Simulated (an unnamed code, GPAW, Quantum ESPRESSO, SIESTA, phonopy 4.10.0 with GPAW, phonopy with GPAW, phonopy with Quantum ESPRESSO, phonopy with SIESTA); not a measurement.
# Ca3Hf (Fm-3m): frozen phonons in the unit cell, part 2 of 3

Wanted: relaxed cell and Γ modes of Ca3Hf (Fm-3m), from more than one program.

Quantum ESPRESSO 7.5; DFT PBE, scalar-relativistic, plane waves, JTH PAW pseudopotentials (first level; the others are named where they enter).

So far, highest optical zone-centre mode (no LO-TO term) (cm⁻¹): step 5 (from forces to phonons, Quantum ESPRESSO PBE (own cell)) 186.

The structure was built from a prototype and need not be the compound's stable phase.

## 7. Forces on displaced atoms, GPAW PBE (own cell)

Level of this step: DFT PBE, scalar-relativistic, plane waves, GPAW PAW setups (GPAW).

The input, forces.py:

```python
import os
import numpy as np
from ase.io import read, write
from gpaw import GPAW, PW, FermiDirac
from glob import glob
from ase.parallel import parprint, world

def calculator(label):
    return GPAW(mode=PW(500), xc='PBE', kpts={'size': (10, 10, 10), 'gamma': True}, occupations=FermiDirac(0.1),
                convergence={'forces': 1e-4, 'density': 1e-7}, maxiter=200, txt=label + '.txt')

forces = []
for name in sorted(glob('POSCAR-*')):
    atoms = read(name, format='vasp')
    atoms.calc = calculator(name.replace('POSCAR', 'disp'))
    forces.append(atoms.get_forces())
    parprint(name, 'energy', round(atoms.get_potential_energy(), 6), 'eV  largest force', round(float(abs(forces[-1]).max()), 5), 'eV/A', flush=True)
if world.rank == 0:
    np.save('forces.npy', np.array(forces))
```

The input, POSCAR:

```
Hf Ca
 1.0000000000000000
    -4.0721058000000010    0.0000000000000000    4.0721058000000019
     0.0000000000000000    4.0721058000000010    4.0721058000000019
    -4.0721058000000010    4.0721058000000019    0.0000000000000000
 Hf  Ca 
   1   3
Direct
  0.0000000000000000  0.0000000000000000 -0.0000000000000000
  0.5000000000000001  0.4999999999999999  0.5000000000000000
  0.7500000000000002  0.7499999999999998  0.7500000000000002
  0.2500000000000001  0.2500000000000000  0.2500000000000000
```

The input, displace.py:

```python
import phonopy
from phonopy.interface.calculator import read_crystal_structure, write_supercells_with_displacements

cell, info = read_crystal_structure('POSCAR', interface_mode='vasp')
ph = phonopy.Phonopy(cell, supercell_matrix=[1, 1, 1], primitive_matrix='P')
ph.generate_displacements(distance=0.01)
write_supercells_with_displacements('vasp', ph.supercell, ph.supercells_with_displacements)
ph.save('phonopy_disp.yaml')
print(len(ph.supercells_with_displacements), 'displaced supercells of', len(ph.supercell), 'atoms')
```

The run is started by

```console
python displace.py
mpirun -n 4 gpaw python forces.py
```

Output:

```text
POSCAR-001 energy -11.686214 eV  largest force 0.01818 eV/A
POSCAR-002 energy -11.686203 eV  largest force 0.01954 eV/A
POSCAR-003 energy -11.686182 eV  largest force 0.0225 eV/A
```

Worked out from the results:

```
net force left over, by displaced cell : 0, 0, 0 eV/Å
```

The largest force components lie between 0.018 and 0.022 eV/Å.

## 8. From forces to phonons, GPAW PBE (own cell)

The input, phonons.py:

```python
import numpy as np
import phonopy

ph = phonopy.load('phonopy_disp.yaml', produce_fc=False, is_nac=False)
f = np.load('forces.npy')
ph.forces = f - f.mean(axis=1, keepdims=True)
ph.produce_force_constants()
ph.symmetrize_force_constants()
ph.run_qpoints([[0, 0, 0]])
print('THz', np.round(ph.qpoints.frequencies[0], 3))
ph.set_irreps([0, 0, 0], degeneracy_tolerance=0.05)
ph.show_irreps()
```

The run is started by

```console
python phonons.py
```

Output:

```text
THz [-0.    -0.     0.     2.672  2.672  2.672  4.612  4.612  4.612  5.548
  5.548  5.548]

-------------------------------
  Irreducible representations
-------------------------------
q-point: [0. 0. 0.]
Point group: m-3m
Point group at q-point: m-3m

Original rotation matrices:

     1         2         3         4         5         6
 --------  --------  --------  --------  --------  --------
  1  0  0  -1  0  0   1  1  1  -1 -1 -1   0  1  0   0 -1  0
  0  1  0   0 -1  0   0  0 -1   0  0  1   1  0  0  -1  0  0
  0  0  1   0  0 -1  -1  0  0   1  0  0  -1 -1 -1   1  1  1

     7         8         9        10        11        12
 --------  --------  --------  --------  --------  --------
  0  0 -1   0  0  1   0  0  1   0  0 -1  -1  0  0   1  0  0
  1  1  1  -1 -1 -1  -1 -1 -1   1  1  1   0 -1  0   0  1  0
  0 -1  0   0  1  0   1  0  0  -1  0  0   1  1  1  -1 -1 -1

    13        14        15        16        17        18
 --------  --------  --------  --------  --------  --------
 -1 -1 -1   1  1  1   0 -1  0   0  1  0   0  0  1   0  0 -1
  0  0  1   0  0 -1  -1  0  0   1  0  0   0  1  0   0 -1  0
  0  1  0   0 -1  0   0  0 -1   0  0  1  -1 -1 -1   1  1  1

    19        20        21        22        23        24
 --------  --------  --------  --------  --------  --------
 -1  0  0   1  0  0  -1 -1 -1   1  1  1   0 -1  0   0  1  0
  0  0 -1   0  0  1   1  0  0  -1  0  0   1  1  1  -1 -1 -1
  0 -1  0   0  1  0   0  0  1   0  0 -1  -1  0  0   1  0  0

    25        26        27        28        29        30
 --------  --------  --------  --------  --------  --------
  1  0  0  -1  0  0   1  1  1  -1 -1 -1   0  1  0   0 -1  0
 -1 -1 -1   1  1  1   0 -1  0   0  1  0   0  0  1   0  0 -1
  0  1  0   0 -1  0   0  0 -1   0  0  1   1  0  0  -1  0  0

    31        32        33        34        35        36
 --------  --------  --------  --------  --------  --------
  0  0 -1   0  0  1  -1 -1 -1   1  1  1   0 -1  0   0  1  0
[...]
37        38        39        40        41        42
 --------  --------  --------  --------  --------  --------
[...]
43        44        45        46        47        48
 --------  --------  --------  --------  --------  --------
[...]
Transformation matrix:

-0.500  0.000 -0.500
 0.000  0.500  0.500
 0.500  0.500  0.000

Rotation matrices after transformation matrix:

     E         i        C4        S4       C4^2       sgh
 --------  --------  --------  --------  --------  --------
[...]
C4        S4       C4^2       sgh       C2        sgd
 --------  --------  --------  --------  --------  --------
[...]
C4^2       sgh       C2        sgd       C3        S6
 --------  --------  --------  --------  --------  --------
[...]
C2        sgd       C3        S6        C4        S4
 --------  --------  --------  --------  --------  --------
[...]
C3        S6        C2        sgd       C3        S6
 --------  --------  --------  --------  --------  --------
[...]
C4        S4        C3        S6        C4        S4
 --------  --------  --------  --------  --------  --------
[...]
0  1  0   0 -1  0   0  0  1   0  0 -1   0  0  1   0  0 -1
  1  0  0  -1  0  0   1  0  0  -1  0  0   0 -1  0   0  1  0

    C3        S6        C2        sgd       C3        S6
 --------  --------  --------  --------  --------  --------
  0 -1  0   0  1  0  -1  0  0   1  0  0   0 -1  0   0  1  0
  0  0  1   0  0 -1   0  0  1   0  0 -1   0  0 -1   0  0  1
 -1  0  0   1  0  0   0  1  0   0 -1  0   1  0  0  -1  0  0

    C2        sgd       C3        S6        C4        S4
 --------  --------  --------  --------  --------  --------
 -1  0  0   1  0  0   0  1  0   0 -1  0   1  0  0  -1  0  0
  0  0 -1   0  0  1   0  0 -1   0  0  1   0  0 -1   0  0  1
  0 -1  0   0  1  0  -1  0  0   1  0  0   0  1  0   0 -1  0

Character table:

  1 (  -0.000): T1u
    ( 3,   0.0) ( 3, 180.0) ( 1,   0.0) ( 1, 180.0) ( 1, 180.0) ( 1,   0.0)
    ( 1,   0.0) ( 1, 180.0) ( 1, 180.0) ( 1,   0.0) ( 1, 180.0) ( 1,   0.0)
    ( 1, 180.0) ( 1,   0.0) ( 1, 180.0) ( 1,   0.0) ( 0,   0.0) ( 0,   0.0)
    ( 1, 180.0) ( 1,   0.0) ( 0,   0.0) ( 0,   0.0) ( 1,   0.0) ( 1, 180.0)
    ( 0,   0.0) ( 0,   0.0) ( 1, 180.0) ( 1,   0.0) ( 0,   0.0) ( 0,   0.0)
    ( 1,   0.0) ( 1, 180.0) ( 0,   0.0) ( 0,   0.0) ( 1,   0.0) ( 1, 180.0)
    ( 0,   0.0) ( 0,   0.0) ( 1, 180.0) ( 1,   0.0) ( 0,   0.0) ( 0,   0.0)
    ( 1, 180.0) ( 1,   0.0) ( 0,   0.0) ( 0,   0.0) ( 1,   0.0) ( 1, 180.0)

  4 (   2.672): T1u
    ( 3,   0.0) ( 3, 180.0) ( 1,   0.0) ( 1, 180.0) ( 1, 180.0) ( 1,   0.0)
    ( 1,   0.0) ( 1, 180.0) ( 1, 180.0) ( 1,   0.0) ( 1, 180.0) ( 1,   0.0)
    ( 1, 180.0) ( 1,   0.0) ( 1, 180.0) ( 1,   0.0) ( 0,   0.0) ( 0,   0.0)
    ( 1, 180.0) ( 1,   0.0) ( 0,   0.0) ( 0,   0.0) ( 1,   0.0) ( 1, 180.0)
    ( 0,   0.0) ( 0,   0.0) ( 1, 180.0) ( 1,   0.0) ( 0,   0.0) ( 0,   0.0)
    ( 1,   0.0) ( 1, 180.0) ( 0,   0.0) ( 0,   0.0) ( 1,   0.0) ( 1, 180.0)
    ( 0,   0.0) ( 0,   0.0) ( 1, 180.0) ( 1,   0.0) ( 0,   0.0) ( 0,   0.0)
    ( 1, 180.0) ( 1,   0.0) ( 0,   0.0) ( 0,   0.0) ( 1,   0.0) ( 1, 180.0)

  7 (   4.612): T2g
[...]
10 (   5.548): T1u
    ( 3,   0.0) ( 3, 180.0) ( 1,   0.0) ( 1, 180.0) ( 1, 180.0) ( 1,   0.0)
    ( 1,   0.0) ( 1, 180.0) ( 1, 180.0) ( 1,   0.0) ( 1, 180.0) ( 1,   0.0)
    ( 1, 180.0) ( 1,   0.0) ( 1, 180.0) ( 1,   0.0) ( 0,   0.0) ( 0,   0.0)
    ( 1, 180.0) ( 1,   0.0) ( 0,   0.0) ( 0,   0.0) ( 1,   0.0) ( 1, 180.0)
    ( 0,   0.0) ( 0,   0.0) ( 1, 180.0) ( 1,   0.0) ( 0,   0.0) ( 0,   0.0)
    ( 1,   0.0) ( 1, 180.0) ( 0,   0.0) ( 0,   0.0) ( 1,   0.0) ( 1, 180.0)
    ( 0,   0.0) ( 0,   0.0) ( 1, 180.0) ( 1,   0.0) ( 0,   0.0) ( 0,   0.0)
    ( 1, 180.0) ( 1,   0.0) ( 0,   0.0) ( 0,   0.0) ( 1,   0.0) ( 1, 180.0)
```

Numbers from this step:

- highest optical zone-centre mode (no LO-TO term): 185.1 cm⁻¹
- lowest optical zone-centre mode: 89.11 cm⁻¹

No LO-TO term; unit eigenvectors of the mass-weighted matrix. The modes at Γ (shares of kinetic energy by element, %):

| mode | frequency (cm⁻¹) | symmetry | Hf % | Ca % |
| --- | --- | --- | --- | --- |
| 1 | 0.0 | T1u | 60 | 40 |
| 2 | 0.0 | T1u | 60 | 40 |
| 3 | 0.0 | T1u | 60 | 40 |
| 4 | 89.1 | T1u | 38 | 62 |
| 5 | 89.1 | T1u | 38 | 62 |
| 6 | 89.1 | T1u | 38 | 62 |
| 7 | 153.8 | T2g | 0 | 100 |
| 8 | 153.8 | T2g | 0 | 100 |
| 9 | 153.8 | T2g | 0 | 100 |
| 10 | 185.1 | T1u | 3 | 97 |
| 11 | 185.1 | T1u | 3 | 97 |
| 12 | 185.1 | T1u | 3 | 97 |

The highest optical mode goes from 185.6 cm⁻¹ in the first level to 185.1 cm⁻¹, in a cell 0.7 % larger.

## 9. The two compared: Quantum ESPRESSO PBE JTH PAW 40 (own cell) and GPAW PBE 500 (own cell)

Modes are matched by rank at each shared wavevector, so modes of unlike symmetry can be paired where their order differs.

Worked out from the results:

```
root-mean-square difference : 0.42 cm⁻¹
largest difference          : 0.59 cm⁻¹
```

Mode numbers are those of the first run; the acoustic modes at Γ are left out. Frequencies side by side, by row:

```csv
q (reciprocal lattice),mode,Quantum ESPRESSO PBE JTH PAW 40 (own cell) (cm⁻¹),GPAW PBE 500 (own cell) (cm⁻¹)
0 0 0,4,89.31,89.11
0 0 0,5,89.31,89.11
0 0 0,6,89.31,89.11
0 0 0,7,154.2,153.8
0 0 0,8,154.2,153.8
0 0 0,9,154.2,153.8
0 0 0,10,185.6,185.1
0 0 0,11,185.6,185.1
0 0 0,12,185.6,185.1
```

The largest difference on the solved modes is 0.59 cm⁻¹, 0.32 % of the first level's highest frequency.

## 10. Relaxing the cell, SIESTA PBE DZP

A level has its own equilibrium cell, which is sought here; levels that aren't relaxed below take the first one's cell. Strictly confined atomic orbitals (DZP) keep the basis small; forces then carry an error of the basis and a ripple from the real-space grid.

This step: DFT PBE, numerical atomic orbitals (DZP), PseudoDojo norm-conserving pseudopotentials converted to PSML (SIESTA 5.4.2).

The input, relax.py:

```python
import os
import numpy as np
from ase.io import read, write
from ase.units import Rydberg
from ase.calculators.siesta import Siesta
from ase.calculators.siesta.parameters import Species
from ase.constraints import FixSymmetry
from ase.optimize import BFGS
from ase.filters import FrechetCellFilter

def calculator(label):
    return Siesta(label='siesta', directory=label, command='mpirun -n 4 siesta < PREFIX.fdf > PREFIX.out', xc='PBE', basis_set='DZP',
                  energy_shift=0.002 * Rydberg, mesh_cutoff=800 * Rydberg, spin='non-polarized', pseudo_path=os.path.abspath('pseudo'), symlink_pseudos=True,
                  species=[Species(symbol=e, basis_set='DZP', pseudopotential=e + '.psml') for e in ['Hf', 'Ca']],
                  fdf_arguments={'kgrid.MonkhorstPack': ['10 0 0 0.0', '0 10 0 0.0', '0 0 10 0.0'], 'SCF.DM.Tolerance': 1e-6, 'MaxSCFIterations': 200, 'SCF.MustConverge': True,
                                 'ElectronicTemperature': '0.1 eV', 'SCF.Mixer.Weight': 0.2, 'SCF.Mixer.History': 8, 'Diag.ParallelOverK': True,
                                 'Grid.CellSampling': ['0.5 0.5 0.0', '0.5 0.0 0.5', '0.0 0.5 0.5']})

atoms = read('POSCAR')
atoms.set_constraint(FixSymmetry(atoms, symprec=1e-3))
atoms.calc = calculator('relax')
opt = BFGS(FrechetCellFilter(atoms), trajectory='relax.traj')
if not opt.run(fmax=0.002, steps=80):
    raise RuntimeError('relaxation not converged')
print('cell', atoms.cell.cellpar().round(4), 'volume per atom', round(atoms.get_volume() / len(atoms), 4))
```

The input, POSCAR:

```
Hf Ca
 1.0000000000000000
    -4.0620897000000005    0.0000000000000000    4.0620897000000005
     0.0000000000000000    4.0620897000000005    4.0620897000000005
    -4.0620897000000005    4.0620897000000014    0.0000000000000000
 Hf  Ca 
   1   3
Direct
 -0.0000000000000000  0.0000000000000000 -0.0000000000000000
  0.4999999999999999  0.5000000000000000  0.5000000000000001
  0.7500000000000001  0.7500000000000001  0.7499999999999998
  0.2499999999999999  0.2500000000000000  0.2500000000000001
```

The run is started by

```console
python relax.py
```

Output:

```text
[clock times left out]
Step          Energy          fmax
BFGS:    0    -4689.677134        1.285198
BFGS:    1    -4689.744650        1.172155
BFGS:    2    -4690.108713        0.141887
BFGS:    3    -4690.114959        0.018533
BFGS:    4    -4690.115065        0.000206
cell [ 6.0982  6.0982  6.0982 60.     60.     60.    ] volume per atom 40.0895
```

Step by step:

| step | energy less that of the first step (eV) | volume (Å³) |
| --- | --- | --- |
| 1 | 0.0000 | 134.05 |
| 2 | -0.0675 | 135.91 |
| 3 | -0.4316 | 156.77 |
| 4 | -0.4378 | 159.89 |
| 5 | -0.4379 | 160.36 |

| conventional cell, symmetrised | before | after | change |
| --- | --- | --- | --- |
| a (Å) | 8.124 | 8.624 | +6.2 % |
| b (Å) | 8.124 | 8.624 | +6.2 % |
| c (Å) | 8.124 | 8.624 | +6.2 % |
| volume (Å³/atom) | 33.51 | 40.09 | +19.6 % |

The relaxed structure:

```xyz
4
Lattice="-4.3121 0.0000 4.3121 0.0000 4.3121 4.3121 -4.3121 4.3121 0.0000" Properties=species:S:1:pos:R:3 pbc="T T T"
Hf    0.0000    0.0000    0.0000
Ca   -4.3121    4.3121    4.3121
Ca   -6.4681    6.4681    6.4681
Ca   -2.1560    2.1560    2.1560
```

Numbers from this step:

- volume per atom: 40.09 Å³

Its volume is 19.6 % above that of the first level, more than one functional should allow: the basis or the potentials of one of the two are at fault.

## 11. Forces on displaced atoms, SIESTA PBE DZP (own cell)

The input, forces.py:

```python
import os
import numpy as np
from ase.io import read, write
from ase.units import Rydberg
from ase.calculators.siesta import Siesta
from ase.calculators.siesta.parameters import Species
from glob import glob

def calculator(label):
    return Siesta(label='siesta', directory=label, command='mpirun -n 4 siesta < PREFIX.fdf > PREFIX.out', xc='PBE', basis_set='DZP',
                  energy_shift=0.002 * Rydberg, mesh_cutoff=800 * Rydberg, spin='non-polarized', pseudo_path=os.path.abspath('pseudo'), symlink_pseudos=True,
                  species=[Species(symbol=e, basis_set='DZP', pseudopotential=e + '.psml') for e in ['Hf', 'Ca']],
                  fdf_arguments={'kgrid.MonkhorstPack': ['10 0 0 0.0', '0 10 0 0.0', '0 0 10 0.0'], 'SCF.DM.Tolerance': 1e-6, 'MaxSCFIterations': 200, 'SCF.MustConverge': True,
                                 'ElectronicTemperature': '0.1 eV', 'SCF.Mixer.Weight': 0.2, 'SCF.Mixer.History': 8, 'Diag.ParallelOverK': True,
                                 'Grid.CellSampling': ['0.5 0.5 0.0', '0.5 0.0 0.5', '0.0 0.5 0.5']})

forces = []
for name in sorted(glob('POSCAR-*')):
    atoms = read(name, format='vasp')
    atoms.calc = calculator(name.replace('POSCAR', 'disp'))
    forces.append(atoms.get_forces())
    print(name, 'energy', round(atoms.get_potential_energy(), 6), 'eV  largest force', round(float(abs(forces[-1]).max()), 5), 'eV/A', flush=True)
np.save('forces.npy', np.array(forces))
```

The input, POSCAR:

```
Hf Ca
 1.0000000000000000
    -4.3120818999999972    0.0000000000000000    4.3120818999999981
     0.0000000000000000    4.3120819000000017    4.3120818999999990
    -4.3120818999999972    4.3120818999999999    0.0000000000000000
 Hf  Ca 
   1   3
Direct
  0.0000000000000000  0.0000000000000000 -0.0000000000000000
  0.5000000000000001  0.5000000000000000  0.5000000000000000
  0.7500000000000002  0.7499999999999997  0.7500000000000002
  0.2500000000000001  0.2500000000000000  0.2500000000000000
```

displace.py is that of step 7.

The run is started by

```console
python displace.py
python forces.py
```

Output:

```text
POSCAR-001 energy -4689.944309 eV  largest force 0.01757 eV/A
POSCAR-002 energy -4689.944298 eV  largest force 0.01945 eV/A
POSCAR-003 energy -4689.944279 eV  largest force 0.02196 eV/A
```

Numbers from this step:

| Property | Result |
| --- | --- |
| net force left over, by displaced cell | 2.00e-5, 4.00e-5, 3.00e-5 eV/Å |

The largest force components lie between 0.018 and 0.022 eV/Å.

[end of part 2 of 3]

[Host names and launcher messages were left out of these logs when they were recorded.]

[Logs are printed without paths, hosts, clocks, repeated set-up lines and the standing remarks that a program may print on its own settings, such as how far it seeks lower states.]

[Hosts, paths, dates, database ids (printed as entryN), source tags and the programs' standing remarks are cut or masked in the printed files.]
